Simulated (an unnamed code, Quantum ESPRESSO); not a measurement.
**Mode couplings of AlNi in the L11 ordering in a second program**

It takes space group R-3m (No. 166, trigonal). Conventional cell: a = 2.672 Å, b = 2.672 Å, c = 11.454 Å, α = 90.00°, β = 90.00°, γ = 120.00°. Al has 6 Ni at 2.45 Å and 6 Al at 2.67 Å nearest. Nearest to Ni lie 6 Al at 2.45 Å and 6 Ni at 2.67 Å. Farther neighbours are not listed.

| Quantity | Value |
| --- | --- |
| method | DFT LDA, scalar-relativistic, plane waves, PAW (and 1 further level or step) |
| program | unnamed code and Quantum ESPRESSO 7.5 |
| settings of one run | cutoff 420 eV, 8×8×8 k-mesh, Methfessel-Paxton occupations, smearing width 0.2 eV, 12×12×12 scattering mesh, electron occupations off, 2×2×2 q-mesh |
| notes | The structure was built from a prototype and need not be the compound’s stable phase. The program’s warnings: eigensolver not converged. The resistivity is not converged: the component that moves most changes by 20 % between the two finest meshes at 300 K. The structure is a hand-built model. In the run quoted no mode is imaginary at the wavevectors of the 2×2×2 mesh; wavevectors off that mesh are interpolated. Only scattering by harmonic phonons counts; impurities, grain boundaries and thermal expansion are left out. The structure was built by hand as an ordered model, and its stability against other phases was not tested. |
| run | LDA, q 2×2×2, k 8×8×8, scattering 12×12×12 (Methfessel–Paxton smearing of 0.2 eV) |
| coupling constant λ | 0.196 |
| log mean phonon energy ħω_log | 20.3 meV |
| states at the Fermi level | 0.358 states/eV/spin/cell |
| resistivity at 300 K, principal values | 3.53, 7.08, 7.08 μΩ cm |
| Drude plasma energy | 6.47 eV |
| resistivity times mean free path | 9.61 × 10⁻¹⁶ Ω m² |
| Hall coefficient at 300 K | 0.56 × 10⁻¹¹ m³/C |
| change between its two finest scattering meshes | λ 6 %, resistivity at 300 K 20 % |
| time of that run | 87 s |
| coupling λ by Gaussian sums at 0.2 eV, Quantum ESPRESSO, GBRV, cutoff 707 eV, q 2×2×2, k 10×10×10 | 0.196 |

On the last rung that gave a resistivity at the base settings (q 2×2×2, k 8×8×8, scattering 12×12×12), AlNi in the L11 ordering has λ = 0.20 and a phonon-limited resistivity of 5.90 μΩ cm at 300 K. In the last run that gave them, λ from the Gaussian sums still varies by a factor of 1.5 between widths of 0.1 and 0.4 eV; these sums hold few wavevectors and leave out the zone centre.

Wall times in the study that this comes from, which may hold more runs than are used here (AlNi, 2 atoms), on shared hosts:

| program | run | level | k-mesh | cutoff | q-mesh | dense mesh | hardware | runs | wall time |
| --- | --- | --- | --- | --- | --- | --- | --- | --- | --- |
| unnamed code | SCF | LDA, spin-polarised | 9×9×9 | 420 eV | – | – | 4 threads of Arm Neoverse V1 | 1 | 2.7 s |
| unnamed code | cell relaxation | LDA | 9×9×9 | 420 eV | – | – | 4 threads of Arm Neoverse V1 | 1 | 4.4 s |
| unnamed code | cell relaxation | LDA | 12×12×12 | 420 eV | – | – | 4 threads of Arm Neoverse V1 | 2 | 4.4 to 4.8 s each |
| unnamed code | DFPT phonons and electron-phonon coupling | LDA | 8×8×8 | 420 eV | 2×2×2 | 12×12×12 | 4 threads of Arm Neoverse V1 | 1 | 87 s |

Each time is that of one step. Some steps read the files of earlier runs, which need not all be listed here.

[Hosts, paths, dates, database ids (printed as entryN), source tags and the programs' standing remarks are cut or masked in the printed files.]
